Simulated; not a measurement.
# I(V) of Co(0001) / 4.5 Å vacuum / Co(0001), part 2 of 2

How does the current of Co(0001) / 4.5 Å vacuum / Co(0001) depend on the alignment of the two magnets?

unnamed code; plane-wave DFT, PBE, PAW files, collinear spin; density and current solved under bias between two reservoirs (Landauer), atoms on ideal sites; PAW set soft_1.

So far: The starting structure; Parallel moments.

**2. Parallel moments (continued)**

The open channels of the leads at 0 V, zone mean by energy, zero at the Fermi level:

```
energy (eV)  channels left up  channels_left down  channels right up  channels_right down
     -0.288             0.533                1.18              0.533                 1.18
     -0.252             0.531                1.30              0.531                 1.30
     -0.216             0.573                1.25              0.573                 1.25
     -0.180             0.594                1.30              0.594                 1.30
     -0.144             0.583                1.30              0.583                 1.30
     -0.108             0.583                1.34              0.583                 1.34
     -0.072             0.583                1.27              0.583                 1.27
     -0.036             0.583                1.32              0.583                 1.32
      0.000             0.583                1.26              0.583                 1.26
      0.036             0.583                1.35              0.583                 1.35
      0.072             0.573                1.32              0.573                 1.32
      0.108             0.573                1.31              0.573                 1.31
      0.144             0.562                1.29              0.562                 1.29
      0.180             0.542                1.28              0.542                 1.28
      0.216             0.562                1.28              0.562                 1.28
      0.252             0.604                1.24              0.604                 1.24
      0.288             0.604                1.20              0.604                 1.20
```

The Hartree potential energy less that at 0 V, planar mean by z:

```
z (Å)  0.2 V (eV)  0.5 V (eV)  1 V (eV)
    0      3.0e-4      0.0032    0.0039
    2      0.0382      0.0977     0.194
    4      0.0757       0.191     0.381
    6       0.101       0.254     0.506
    8       0.100       0.252     0.504
   10       0.100       0.252     0.503
   12      0.0990       0.249     0.499
   14      0.0976       0.247     0.494
   16      0.0951       0.242     0.487
   18      0.0930       0.239     0.479
   20      0.0906       0.235     0.472
   22      0.0886       0.232     0.467
   24      0.0848       0.226     0.455
   26      0.0851       0.226     0.455
   28      0.0799       0.213     0.432
   30      0.0812       0.209     0.419
   32     -0.0197     -0.0658    -0.112
   34     -0.0854      -0.232    -0.472
   36     -0.0838      -0.230    -0.462
   38     -0.0866      -0.232    -0.466
   40     -0.0884      -0.234    -0.471
   42     -0.0905      -0.234    -0.472
   44     -0.0927      -0.237    -0.476
   46     -0.0940      -0.237    -0.478
   48     -0.0960      -0.241    -0.483
   50     -0.0976      -0.243    -0.489
   52     -0.0987      -0.246    -0.492
   54     -0.0994      -0.247    -0.494
   56     -0.0994      -0.247    -0.494
   58     -0.0970      -0.241    -0.486
   60     -0.0651      -0.161    -0.326
   62     -0.0277     -0.0667    -0.137
```

The biased cycles converged, and the potential of a lead differs from one period to the next by at most 72 meV, more than the few hundredths of an eV wanted.

By hand: at 1 V the transmission averages 0.0854 per spin between −V/2 and V/2, so I ≈ G0 T V = 7.748×10⁻⁵ S × 0.0854 × 1 V = 6.6e-6 A, against 6.6e-6 A from the program's sum.

**3. Antiparallel moments**

The upper electrode's moments are turned round and all else is kept, so that majority electrons of one side must enter minority states of the other.

The input, input.yaml:

```yaml
crystal:
  lattice:
    - [2.5054, 0.0, 0.0]
    - [-1.2527, 2.1697400466, 0.0]
    - [0.0, 0.0, 63.4823]
  atoms:
    - { symbol: Co, position: [0.3333333333, 0.6666666667, 0.1102669563], spin: 2.0 }
    - { symbol: Co, position: [0.6666666667, 0.3333333333, 0.1424751466], spin: 2.0 }
    - { symbol: Co, position: [0.3333333333, 0.6666666667, 0.1746833369], spin: 2.0 }
    - { symbol: Co, position: [0.6666666667, 0.3333333333, 0.2068915272], spin: 2.0 }
    - { symbol: Co, position: [0.3333333333, 0.6666666667, 0.2390997176], spin: 2.0 }
    - { symbol: Co, position: [0.6666666667, 0.3333333333, 0.2713079079], spin: 2.0 }
    - { symbol: Co, position: [0.3333333333, 0.6666666667, 0.3035160982], spin: 2.0 }
    - { symbol: Co, position: [0.6666666667, 0.3333333333, 0.3357242885], spin: 2.0 }
    - { symbol: Co, position: [0.3333333333, 0.6666666667, 0.3679324788], spin: 2.0 }
    - { symbol: Co, position: [0.6666666667, 0.3333333333, 0.4001406691], spin: 2.0 }
    - { symbol: Co, position: [0.3333333333, 0.6666666667, 0.4323488594], spin: 2.0 }
    - { symbol: Co, position: [0.6666666667, 0.3333333333, 0.4645570498], spin: 2.0 }
    - { symbol: Co, position: [0.6666666667, 0.3333333333, 0.5354429502], spin: -2.0 }
    - { symbol: Co, position: [0.3333333333, 0.6666666667, 0.5676511406], spin: -2.0 }
    - { symbol: Co, position: [0.6666666667, 0.3333333333, 0.5998593309], spin: -2.0 }
    - { symbol: Co, position: [0.3333333333, 0.6666666667, 0.6320675212], spin: -2.0 }
    - { symbol: Co, position: [0.6666666667, 0.3333333333, 0.6642757115], spin: -2.0 }
    - { symbol: Co, position: [0.3333333333, 0.6666666667, 0.6964839018], spin: -2.0 }
    - { symbol: Co, position: [0.6666666667, 0.3333333333, 0.7286920921], spin: -2.0 }
    - { symbol: Co, position: [0.3333333333, 0.6666666667, 0.7609002824], spin: -2.0 }
    - { symbol: Co, position: [0.6666666667, 0.3333333333, 0.7931084728], spin: -2.0 }
    - { symbol: Co, position: [0.3333333333, 0.6666666667, 0.8253166631], spin: -2.0 }
    - { symbol: Co, position: [0.6666666667, 0.3333333333, 0.8575248534], spin: -2.0 }
    - { symbol: Co, position: [0.3333333333, 0.6666666667, 0.8897330437], spin: -2.0 }
magnetization:
  spin_polarized: true
kpoints:
  mp_grid: { grid: [9, 9, 1] }
hamiltonian:
  xc: pbe
  pseudopotentials: { kind: paw, paw: { folder: soft_1 } }
scf:
  occupations: { method: fermi_dirac, width: 0.1 }
  max_iter: 80
output:
  current_voltage:
    leads: [[5, 7], [17, 19]]
    bias: [0.2, 0.5, 1.0]
    kmesh: [24, 24]
    de: 0.036
    electrode_ends: [11, 12]
  write_potential: true
  write_density: true
  volumetric_format: npy
```

Started as:

```sh
dft run input.yaml --threads 4 --pin off --max-ram 15360MiB --backend cpu --events-out ev --progress --plain --runs-dir out
```

Numbers of over 12 decimals in the logs are rounded to 6 here.

Log:

```text
[...]
Crystal: 24 atoms, lattice volume = 345.094 Å³
Basis set: ecut = 420 eV, 6723 PW (Γ)
Bands: 274, of which v1, the nominal top of the filled ones, is band 204 counted from 1 (203 counted from 0)
Symmetry: 6 space group operations
[...]
k-points: 12 of 81 (time reversal used)
[...]
Starting moments: Σ|m| = 48 μB on 24 of 24 sites
[...]
SCF iter   1: F=—  HF=-123016.596346 eV  |F-HF|=—  |Δ(HF+E_count)|=         —  Δρ=4.34e-2 (↑4.34e-2 ↓4.34e-2)  dr2=4.52e1  dr2_m=1.27e0  M=-0.000 μB ∫|m|=44.302 μB  β_m=0.30  ethr=3.10e-3  ⟨swp⟩=6.5  Hψ=26209  notcnv=0  defer=445
[...]
SCF iter  17: F=-123025.080364 eV  HF=-123025.080364 eV  |F-HF|=3.71e-8  |Δ(HF+E_count)|=   1.09e-8  Δρ=1.17e-6 (↑1.07e-6 ↓1.17e-6)  dr2=3.96e-8  dr2_m=7.89e-10  M=0.000 μB ∫|m|=42.644 μB  ethr=1.77e-11  ⟨swp⟩=12.0  Hψ=34739  notcnv=0
SCF 1 converged in 17 iterations: F = -123025.080364 eV  dr2 = 3.96e-8
[...]
bias +0 V, iteration  1: dr2 8.90e-2 eV, mean Fermi level 12.9965 eV
bias +0 V, iteration  2: dr2 4.04e-2 eV, mean Fermi level 12.9975 eV
bias +0 V, iteration  3: dr2 6.85e-3 eV, mean Fermi level 12.9961 eV
bias +0 V, iteration  4: dr2 1.48e-3 eV, mean Fermi level 13.0000 eV
bias +0 V, iteration  5: dr2 2.31e-4 eV, mean Fermi level 12.9982 eV
bias +0 V, iteration  6: dr2 7.33e-5 eV, mean Fermi level 12.9971 eV
bias +0 V, iteration  7: dr2 1.76e-5 eV, mean Fermi level 12.9975 eV
bias +0 V, iteration  8: dr2 1.46e-5 eV, mean Fermi level 12.9977 eV
bias +0 V, iteration  9: dr2 5.86e-6 eV, mean Fermi level 12.9979 eV
bias +0 V, iteration 10: dr2 1.10e-6 eV, mean Fermi level 12.9979 eV
bias +0 V, iteration 11: dr2 1.22e-6 eV, mean Fermi level 12.9979 eV
bias +0 V, iteration 12: dr2 7.06e-7 eV, mean Fermi level 12.9979 eV
bias +0 V, iteration 13: dr2 1.93e-7 eV, mean Fermi level 12.9980 eV
bias +0 V, iteration 14: dr2 2.63e-8 eV, mean Fermi level 12.9979 eV
bias +0.2 V, iteration  1: dr2 1.62e2 eV, mean Fermi level 12.9968 eV
bias +0.2 V, iteration  2: dr2 6.23e1 eV, mean Fermi level 12.9994 eV
bias +0.2 V, iteration  3: dr2 2.16e-1 eV, mean Fermi level 12.9983 eV
bias +0.2 V, iteration  4: dr2 4.50e-2 eV, mean Fermi level 12.9979 eV
bias +0.2 V, iteration  5: dr2 6.21e-2 eV, mean Fermi level 13.0014 eV
bias +0.2 V, iteration  6: dr2 3.14e-2 eV, mean Fermi level 12.9985 eV
bias +0.2 V, iteration  7: dr2 5.11e-3 eV, mean Fermi level 12.9994 eV
bias +0.2 V, iteration  8: dr2 2.35e-3 eV, mean Fermi level 12.9979 eV
bias +0.2 V, iteration  9: dr2 1.57e-3 eV, mean Fermi level 12.9990 eV
bias +0.2 V, iteration 10: dr2 7.68e-4 eV, mean Fermi level 12.9984 eV
bias +0.2 V, iteration 11: dr2 1.75e-4 eV, mean Fermi level 12.9984 eV
bias +0.2 V, iteration 12: dr2 5.09e-6 eV, mean Fermi level 12.9984 eV
bias +0.2 V, iteration 13: dr2 5.68e-6 eV, mean Fermi level 12.9985 eV
bias +0.2 V, iteration 14: dr2 1.52e-6 eV, mean Fermi level 12.9984 eV
bias +0.2 V, iteration 15: dr2 4.02e-6 eV, mean Fermi level 12.9984 eV
bias +0.2 V, iteration 16: dr2 3.55e-7 eV, mean Fermi level 12.9984 eV
bias +0.2 V, iteration 17: dr2 1.54e-7 eV, mean Fermi level 12.9984 eV
bias +0.2 V, iteration 18: dr2 6.08e-8 eV, mean Fermi level 12.9984 eV
bias +0.5 V, iteration  1: dr2 4.13e1 eV, mean Fermi level 12.9991 eV
bias +0.5 V, iteration  2: dr2 1.57e1 eV, mean Fermi level 13.0013 eV
bias +0.5 V, iteration  3: dr2 5.44e-2 eV, mean Fermi level 13.0002 eV
bias +0.5 V, iteration  4: dr2 4.77e-3 eV, mean Fermi level 13.0016 eV
bias +0.5 V, iteration  5: dr2 3.61e-3 eV, mean Fermi level 12.9997 eV
bias +0.5 V, iteration  6: dr2 9.57e-4 eV, mean Fermi level 13.0009 eV
bias +0.5 V, iteration  7: dr2 1.53e-3 eV, mean Fermi level 13.0005 eV
bias +0.5 V, iteration  8: dr2 5.86e-4 eV, mean Fermi level 13.0004 eV
[...]
bias +1 V, iteration  5: dr2 5.21e-3 eV, mean Fermi level 13.0050 eV
bias +1 V, iteration  6: dr2 3.64e-4 eV, mean Fermi level 13.0049 eV
bias +1 V, iteration  7: dr2 1.74e-4 eV, mean Fermi level 13.0051 eV
bias +1 V, iteration  8: dr2 1.07e-4 eV, mean Fermi level 13.0044 eV
bias +1 V, iteration  9: dr2 3.36e-5 eV, mean Fermi level 13.0049 eV
bias +1 V, iteration 10: dr2 7.71e-6 eV, mean Fermi level 13.0047 eV
bias +1 V, iteration 11: dr2 2.38e-6 eV, mean Fermi level 13.0048 eV
bias +1 V, iteration 12: dr2 1.77e-6 eV, mean Fermi level 13.0048 eV
bias +1 V, iteration 13: dr2 5.48e-7 eV, mean Fermi level 13.0048 eV
bias +1 V, iteration 14: dr2 7.03e-7 eV, mean Fermi level 13.0048 eV
bias +1 V, iteration 15: dr2 2.69e-7 eV, mean Fermi level 13.0048 eV
bias +1 V, iteration 16: dr2 2.08e-8 eV, mean Fermi level 13.0048 eV
transmission: 396 of 3904 steps passed
transmission: 788 of 3904 steps passed
[...]
transmission: 3904 of 3904 steps passed
[...]
SCF converged after 17 iterations
Magnetization: 0.0000 μB (204.0000 up, 204.0000 down)
Absolute magnetization: 42.6921 μB (∫|ρ↑−ρ↓|, with the PAW one-centre terms)
[...]
Per-site moments (μB) at R_I (Å): [(1.770413, 1.033141), (1.688398, 1.033141), (1.650607, 1.033141), (1.655957, 1.033141), (1.655191, 1.033141), (1.653281, 1.033141), (1.654010, 1.033141), (1.655815, 1.033141), (1.654886, 1.033141), (1.648805, 1.033141), (1.688293, 1.033141), (1.774024, 1.033141), (-1.774024, 1.033141), (-1.688292, 1.033141), (-1.648805, 1.033141), (-1.654886, 1.033141), (-1.655815, 1.033141), (-1.654010, 1.033141), (-1.653280, 1.033141), (-1.655190, 1.033141), (-1.655955, 1.033141), (-1.650605, 1.033141), (-1.688395, 1.033141), (-1.770413, 1.033141)]
Free energy (F): -123025.080364 eV
[...]
Internal energy: -123024.269183 eV  (E = F + TS)
E sigma→0 (E₀):  -123024.674774 eV
Entropy (-TS):   -0.811181 eV (-33.799 meV/atom)
Fermi energy:    12.994449 eV
[...]
--- Band table (eV; the first three rows and the last of 24) ---
  k-point 0 ↑: bands = [... 200 lower, 12.1005, 12.1226, 12.1226, 12.1660, 12.1660, 12.2466, 12.2466, 12.3100, ... 66 higher]
  k-point 1 ↑: bands = [... 200 lower, 12.2236, 12.2260, 12.2682, 12.2695, 12.2743, 12.3112, 12.3435, 12.4217, ... 66 higher]
  k-point 2 ↑: bands = [... 200 lower, 12.4193, 12.4274, 12.4669, 12.5271, 12.5988, 12.6796, 12.7642, 12.7773, ... 66 higher]
  k-point 11 ↓: bands = [... 200 lower, 13.3195, 13.5688, 13.7220, 13.7299, 13.7881, 13.8497, 13.8498, 13.8858, ... 66 higher]
--- Current–voltage curve ---
[...]
electrodes : end at 29.49 and 33.99 Å
  density    : 290 bands, filled at a thermal energy of 1.000e-1 eV; current at 300 K
[...]
At 0 V the conductance is 7.5779e-6 S, 1.3940e14 S/m².
```

It took 38 min on 4 threads of Arm Neoverse V1, shared host; peak memory 3.6 GiB.

Numbers from this step:

```
free energy                               : -123025.0804 eV
energy at zero smearing                   : -123024.6748 eV
Fermi energy                              : 12.99 eV
conductance at 0 V                        : 1.39e14 S/m²
conductance at 0 V per cell               : 0.09780 G₀
current at 0.2 V                          : 1.38e-6 A
voltage drop at 0.2 V                     : 0.1874 V
current at 0.5 V                          : 2.96e-6 A
voltage drop at 0.5 V                     : 0.4704 V
current at 1 V                            : 6.55e-6 A
voltage drop at 1 V                       : 0.9357 V
I/V at the lowest positive bias, per cell : 0.08917 G₀
```

Cell area 5.436 Å². Current through one cell against bias:

```
bias (V)  I (μA)  current ampere up (μA)  current_ampere down (μA)
   0.000       0                       0                         0
   0.200    1.38                   0.634                     0.748
   0.500    2.96                    1.45                      1.50
   1.000    6.55                    2.96                      3.59
```

Curves for up to five of the biases; the window between the two Fermi levels is ±V/2. Transmission per spin, zone mean, spin up against energy, zero at the mean Fermi level; read off at these points:

```
energy (eV)     0 V   0.2 V   0.5 V     1 V
     -0.792       -       -       -  0.0388
     -0.684       -       -       -   0.107
     -0.576       -       -       -  0.0783
     -0.468       -       -  0.0802  0.0983
     -0.324       -  0.0752  0.0990  0.0645
     -0.216  0.0748  0.0895  0.0959  0.0707
     -0.108   0.108  0.0988  0.0653  0.0591
      0.000  0.0965  0.0769  0.0705  0.0643
      0.108  0.0786  0.0709  0.0650  0.0882
      0.216  0.0792  0.0797  0.0726  0.0839
      0.324       -  0.0743  0.0896  0.0899
      0.468       -       -  0.0798  0.0933
      0.576       -       -       -   0.108
      0.684       -       -       -   0.111
      0.792       -       -       -   0.117
```

Curves for up to five of the biases; the window between the two Fermi levels is ±V/2. The transmission per spin, zone mean, spin down by energy, zero at the mean Fermi level; read off at these points:

```
energy (eV)     0 V   0.2 V   0.5 V     1 V
     -0.792       -       -       -  0.0990
     -0.720       -       -       -   0.101
     -0.648       -       -       -   0.105
     -0.540       -       -   0.120   0.137
     -0.468       -       -   0.113   0.129
     -0.396       -       -  0.0731   0.136
     -0.324       -  0.0523  0.0495   0.124
     -0.252  0.0769  0.0383  0.0594   0.118
     -0.144  0.0911  0.0753  0.0473  0.0699
     -0.108   0.108  0.0836  0.0447  0.0587
     -0.072   0.106  0.0999  0.0414  0.0583
      0.000  0.0965   0.112  0.0761  0.0568
      0.072  0.0808   0.109   0.109  0.0460
      0.144  0.0666   0.103   0.119  0.0586
      0.252  0.0788  0.0867   0.103  0.0994
      0.324       -  0.0806  0.0947  0.0973
      0.396       -       -  0.0778  0.0992
      0.468       -       -  0.0838   0.108
      0.540       -       -  0.0979   0.109
      0.648       -       -       -  0.0878
      0.720       -       -       -   0.113
      0.792       -       -       -  0.0876
```

Open channels of the leads at 0 V, zone mean against energy, zero at the Fermi level:

```
energy (eV)  channels left up  channels_left down  channels right up  channels_right down
     -0.288             0.533                1.18               1.18                0.533
     -0.252             0.531                1.30               1.30                0.531
     -0.216             0.552                1.25               1.25                0.552
     -0.180             0.594                1.30               1.30                0.594
     -0.144             0.583                1.30               1.30                0.583
     -0.108             0.583                1.34               1.34                0.583
     -0.072             0.583                1.27               1.27                0.583
     -0.036             0.583                1.32               1.32                0.583
      0.000             0.583                1.26               1.26                0.583
      0.036             0.583                1.35               1.35                0.583
      0.072             0.573                1.32               1.32                0.573
      0.108             0.573                1.31               1.31                0.573
      0.144             0.562                1.29               1.29                0.562
      0.180             0.542                1.28               1.28                0.542
      0.216             0.562                1.28               1.28                0.562
      0.252             0.604                1.24               1.24                0.604
      0.288             0.604                1.20               1.20                0.604
```

The Hartree potential energy less that at 0 V, planar mean by z:

```
z (Å)  0.2 V (eV)  0.5 V (eV)  1 V (eV)
    0      5.0e-4      0.0037    0.0084
    2      0.0384      0.0984     0.199
    4      0.0758       0.192     0.386
    6       0.101       0.254     0.510
    8       0.101       0.253     0.507
   10       0.100       0.252     0.506
   12      0.0993       0.250     0.503
   14      0.0983       0.248     0.498
   16      0.0966       0.243     0.489
   18      0.0950       0.239     0.480
   20      0.0940       0.237     0.473
   22      0.0936       0.236     0.469
   24      0.0919       0.230     0.456
   26      0.0922       0.231     0.458
   28      0.0876       0.218     0.435
   30      0.0860       0.210     0.421
   32     -0.0212     -0.0698    -0.153
   34     -0.0926      -0.234    -0.473
   36     -0.0922      -0.232    -0.469
   38     -0.0941      -0.236    -0.471
   40     -0.0943      -0.237    -0.475
   42     -0.0948      -0.238    -0.475
   44     -0.0954      -0.239    -0.476
   46     -0.0959      -0.240    -0.478
   48     -0.0971      -0.242    -0.482
   50     -0.0982      -0.244    -0.486
   52     -0.0989      -0.246    -0.489
   54     -0.0994      -0.247    -0.491
   56     -0.0992      -0.247    -0.491
   58     -0.0970      -0.241    -0.482
   60     -0.0651      -0.160    -0.322
   62     -0.0276     -0.0664    -0.133
```

The conductance at 0 V is 1.4e14 S/m², 29 % under the 2.0e14 S/m² of the last finished run.

**4. Magnetoresistance at zero bias**

This step: plane-wave DFT, PBE, PAW files, collinear spin; density and current solved under bias between two reservoirs (Landauer), atoms on ideal sites; (parallel - antiparallel) / antiparallel; PAW set soft_1.

This step gave:

```yaml
parallel: 1.96e14
antiparallel: 1.39e14
tunnel_magnetoresistance: 40.74 %
```

The parallel state passes 1.41 times what the antiparallel one does.

**5. Magnetoresistance at 0.2 V**

This step gave:

* parallel: 1.66e-6
* antiparallel: 1.38e-6
* tunnel magnetoresistance: 19.95 %

The parallel state passes 1.20 times what the antiparallel one does.

**6. Magnetoresistance at 0.5 V**

Numbers from this step:

```
parallel                 : 3.56e-6
antiparallel             : 2.96e-6
tunnel magnetoresistance : 20.23 %
```

The parallel state passes 1.20 times what the antiparallel one does.

**7. Magnetoresistance at 1 V**

Numbers from this step:

```
parallel                 : 6.62e-6
antiparallel             : 6.55e-6
tunnel magnetoresistance : 1.005 %
```

The parallel state passes 1.01 times what the antiparallel one does.

**8. Results**

```
conductance at 0 V, parallel moments               : 2.0e14 S/m²
current density at 0.2 V, parallel moments         : 3.05e13 A/m²
current density at 0.5 V, parallel moments         : 6.54e13 A/m²
current density at 1 V, parallel moments           : 1.22e14 A/m²
voltage drop at 1 V, parallel moments              : 0.934 V
tunnel magnetoresistance (at zero bias)            : 40.7 %
tunnel magnetoresistance (of the current at 0.2 V) : 20.0 %
tunnel magnetoresistance (of the current at 0.5 V) : 20.2 %
tunnel magnetoresistance (of the current at 1 V)   : 1.01 %
```

**Reading.** With parallel moments the junction passes 1.2e14 A/m² at 1 V and has a conductance of 2.0e14 S/m² at 0 V; the magnetoresistance at zero bias is 41 %. With 0.14 G0 per surface cell the junction lies between tunnelling and contact. 93.4 % of the bias falls between the cuts in the two leads at 1 V, the rest at the reservoirs. I/V changes by a factor of 0.80 from 0.2 to 1 V: the curve is sublinear. The conductance at 0 V is 1.3 times I/V at 0.2 V: the 0 V transmission averaged over ±0.1 eV is 0.13; the step from there to 0.11 is the change of the transmission under bias. The leads' potential fails to repeat by up to 72 meV, more than the few hundredths of an eV wanted. On every other k-point the current of the parallel run differs by up to 2.7 % (at 0.5 V), a sign, though no proof, that the mesh serves. On every other k-point the current of the antiparallel run differs by up to 5.6 % (at 0.2 V), a sign, though no proof, that the mesh serves. The magnetoresistance goes from 41 % at zero bias to 1.0 % at the largest bias. Spin flips, magnons and disorder, which lower it in experiments, are absent. One magnetic start was tried for each arrangement, and the two spins conduct in parallel without mixing.

[Logs are printed without paths, hosts, clocks, repeated set-up lines and the standing remarks that a program may print on its own settings, such as how far it seeks lower states.]

[Hosts, paths, dates, database ids (printed as entryN), source tags and the programs' standing remarks are cut or masked in the printed files.]
